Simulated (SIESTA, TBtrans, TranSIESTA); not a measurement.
# Transport through 7 atomic layers of GaAs(001), As-terminated, between Al(100) leads (relaxed at zero bias, lead layers held), part 4 of 4

Aim: how much does the transmission of 7 atomic layers of GaAs(001), As-terminated, between Al(100) leads (relaxed at zero bias, lead layers held) hang on the level of theory, and what does each level cost? The current runs along the third cell vector; the first and last atoms are layers of the leads.

SIESTA 5.4.2, TranSIESTA 5.4.2 and TBtrans 5.4.2; PBE, numerical atomic orbitals (DZP), PseudoDojo norm-conserving files converted to PSML; other levels are named step by step (the session's first sound run).

So far, transmission at the Fermi level: step 5 (T(E) at 0 V) 0.156; step 7 (case periodic cell) 0.168; step 9 (case basis SZP, periodic cell) 0.160; step 11 (LDA PseudoDojo norm-conserving, case functional LDA, periodic …) 0.197.

### 13. Transmission at zero bias

This step: PBE, numerical atomic orbitals (DZP), PseudoDojo norm-conserving files converted to PSML; Hamiltonian of the periodic cell between leads' self-energies (TBtrans 5.4.2).

TBT.fdf reads:

```
TS.Voltage 0 eV
TBT.HS DEV.TSHS
%block TBT.k
  24 0 0 0.0
  0 24 0 0.0
  0 0 1 0.0
%endblock TBT.k
%block TBT.Contour.line
  from -0.62 eV to 0.62 eV
  delta 0.04 eV
  method mid-rule
%endblock TBT.Contour.line
TBT.T.Bulk true
TBT.DOS.Gf true
TBT.T.Eig 0
TBT.Elecs.Eta 0.0001 eV
%include DEV.fdf
```

The run is started by

```sh
OMP_NUM_THREADS=1 mpirun -n 4 tbtrans TBT.fdf > dense.tbt0.out
```

Log:

```text
[set-up: chosen lines alone; mixer, timer, moment and ruler lines and repeats of a warning are left out throughout]
                           *  WELCOME TO TBtrans  *
reinit: Reading from file TBT.fdf
reinit: System Label: DEV
tbt: Number of transport k-points = 290
tbt: Electronic temperature (reference)             =  300.0000 K
tbt: No applied bias
tbt:           >> Electrodes <<
tbt: >> Left
tbt:   Chemical shift                               =    0.000000 eV
tbt:   Electronic temperature                       =  300.000000 K
[...]
tbt:   Electronic temperature                       =  300.000000 K
tbt:   Electrode self-energy imaginary Eta          =  0.1000E-03 eV
ts:              >> TBtrans contour <<
 Left principal cell is perfect!
 Right principal cell is perfect!
Region (17): [A]-device
  [ 9 -- 25 ]
  [ 1 -- 8 ]
  [ 9 -- 14 ]
  [ 26 -- 33 ]
  [ 19 -- 25 ]
Region (3): [TRI] device region
tbt: [memory] sum of electrode and sparse: 23.785 MB
tbt: Estimated file size of DEV.TBT.nc: 16.030 MB
[...]
Currents (ensure entire Fermi function window):
Left -> Right, V [V] / I [A]:  0.00000     V /  0.00000     A
Left -> Right, V [V] / P [W]:  0.00000     V /  0.00000     W
```

The job ended after 4.7 min (4 MPI ranks of Arm Neoverse V2, shared host; peak memory 0.27 GiB).

One spin. The transmission by energy, zero at the Fermi level:

energy (eV), transmission and a bar from the least value:
```
   -0.600      0.108 #
   -0.560      0.104 
   -0.480      0.113 ##
   -0.440      0.114 ##
   -0.360      0.119 ###
   -0.320      0.134 #####
   -0.240      0.157 #########
   -0.200      0.160 ##########
   -0.160      0.172 ############
   -0.080      0.180 ##############
   -0.040      0.185 ##############
    0.000      0.182 ##############
    0.040      0.177 #############
    0.080      0.184 ##############
    0.160      0.206 ##################
    0.200      0.215 ####################
    0.240      0.225 ######################
    0.320      0.246 #########################
    0.360      0.243 #########################
    0.440      0.256 ###########################
    0.480      0.254 ###########################
    0.560      0.262 ############################
    0.600      0.273 ##############################
```

The conductance is 0.182 G0, 12 % over that of the case PBE, DZP. Per area that is a resistance of 0.0116 Ω µm², or 10.9 fΩ m² once the contact resistance of the lead's 3.186 channels (thermal mean) is taken off.

### 14. Levels compared

This step: transmission of one junction over levels of basis, functional and code, with cost (SIESTA post-processed).

The levels are set side by side. They share one geometry, unless a row names other leads, so they differ by the settings that each row names.

Times from shared hosts. Ladder, by row:

```tsv
level	program	T at E_F, sum over listed spins	conductance (G0)	r.m.s. of T(E) from the first row	core-minutes, all zero-bias steps
PBE, DZP	TBtrans	0.1562	0.1619	0	51.99
periodic cell	TBtrans	0.1681	0.1708	0.008822	17.34
basis SZP, periodic cell	TBtrans	0.1599	0.1594	0.01646	9.09
functional LDA, periodic cell	TBtrans	0.1968	0.1996	0.02589	17.83
periodic cell, transverse k mesh 24×24	TBtrans	0.182	0.1817	0.01607	31.04
```

1e-10 stands for smaller values and for energies where a level's lead has no channel. The transmission by energy, zero at the Fermi level:

```tsv
energy (eV)	PBE, DZP	periodic cell	basis SZP, periodic cell	functional LDA, periodic cell	periodic cell, transverse k mesh …
-0.600	0.0963	0.0937	0.0845	0.113	0.108
-0.560	0.0954	0.0940	0.0806	0.121	0.104
-0.520	0.0964	0.0994	0.0861	0.122	0.108
-0.440	0.128	0.139	0.118	0.156	0.114
-0.400	0.143	0.150	0.135	0.148	0.115
-0.360	0.144	0.146	0.130	0.168	0.119
-0.320	0.153	0.158	0.139	0.173	0.134
-0.280	0.159	0.169	0.153	0.180	0.149
-0.200	0.164	0.157	0.149	0.172	0.160
-0.160	0.161	0.162	0.152	0.178	0.172
-0.120	0.159	0.151	0.146	0.182	0.180
-0.080	0.162	0.158	0.144	0.183	0.180
-0.040	0.157	0.161	0.149	0.192	0.185
0.000	0.156	0.168	0.160	0.197	0.182
0.040	0.165	0.182	0.168	0.207	0.177
0.080	0.184	0.189	0.175	0.224	0.184
0.120	0.201	0.201	0.181	0.240	0.196
0.160	0.210	0.208	0.190	0.233	0.206
0.200	0.234	0.226	0.229	0.266	0.215
0.280	0.239	0.231	0.222	0.278	0.229
0.320	0.276	0.275	0.245	0.273	0.246
0.360	0.274	0.260	0.253	0.276	0.243
0.400	0.256	0.258	0.246	0.276	0.248
0.440	0.275	0.257	0.249	0.261	0.256
0.520	0.276	0.259	0.251	0.283	0.267
0.560	0.269	0.256	0.238	0.279	0.262
0.600	0.276	0.261	0.242	0.280	0.273
```

### 15. Results

```yaml
conductance_pbe_dzp: 0.162 G₀
conductance_periodic_cell: 0.171 G₀
conductance_basis_szp_periodic_cell: 0.159 G₀
conductance_functional_lda_periodic_cell: 0.200 G₀
conductance_periodic_cell_transverse_k_mesh_24x24: 0.182 G₀
largest_force_component_left_on_a_free_atom_in_the_relaxation_shown_at_its_settings: 0.0692 eV/Å
```

The conductance is 0.162 G0 by PBE, DZP and spans 0.159 (basis SZP, periodic cell) to 0.200 G0 (functional LDA, periodic cell) over the 5 levels of the ladder counted here; side tests aren't counted. So the choice matters moderately. In the case PBE, DZP the junction passes 5.0 % of what the lead's channels allow. Among rungs that give a conductance the cost spans 9.1 to 52 core-minutes on shared hosts, where costs within about 30 % count as alike and the number of cycles enters too; among the ladder's rungs the cheapest within 10 % of the conductance by PBE, DZP is basis SZP, periodic cell, a match at the Fermi level that need not hold over the whole curve. In the case PBE, DZP T(E) doesn't run one way near the Fermi level; it lies from 0.16 to 0.18 within 0.08 eV. T(E) is not on one transverse mesh throughout (12×12 and 24×24), so differences between cases hold the meshes' errors too. TranSIESTA warns that the electrodes have fewer than the 20 k-points along the current that it recommends. The first level has open boundaries; rungs on a periodic cell are best compared with each other, since against an open run the change of boundary enters too. The barrier is strained to the lead's lattice, with one termination and registry; semilocal functionals give it too small a gap. Of the session's 17 records, 4 are not shown: repeated electrode runs and relaxations, cycles of the same form as earlier ones, some side tests of settings, or summaries that rest on unsound runs.

[Logs are printed without paths, hosts, clocks, repeated set-up lines and the standing remarks that a program may print on its own settings, such as how far it seeks lower states.]

[Hosts, paths, dates, database ids (printed as entryN), source tags and the programs' standing remarks are cut or masked in the printed files.]

[The hand estimate by Mott's formula is printed only where it lies within 25 % of the full integral.]
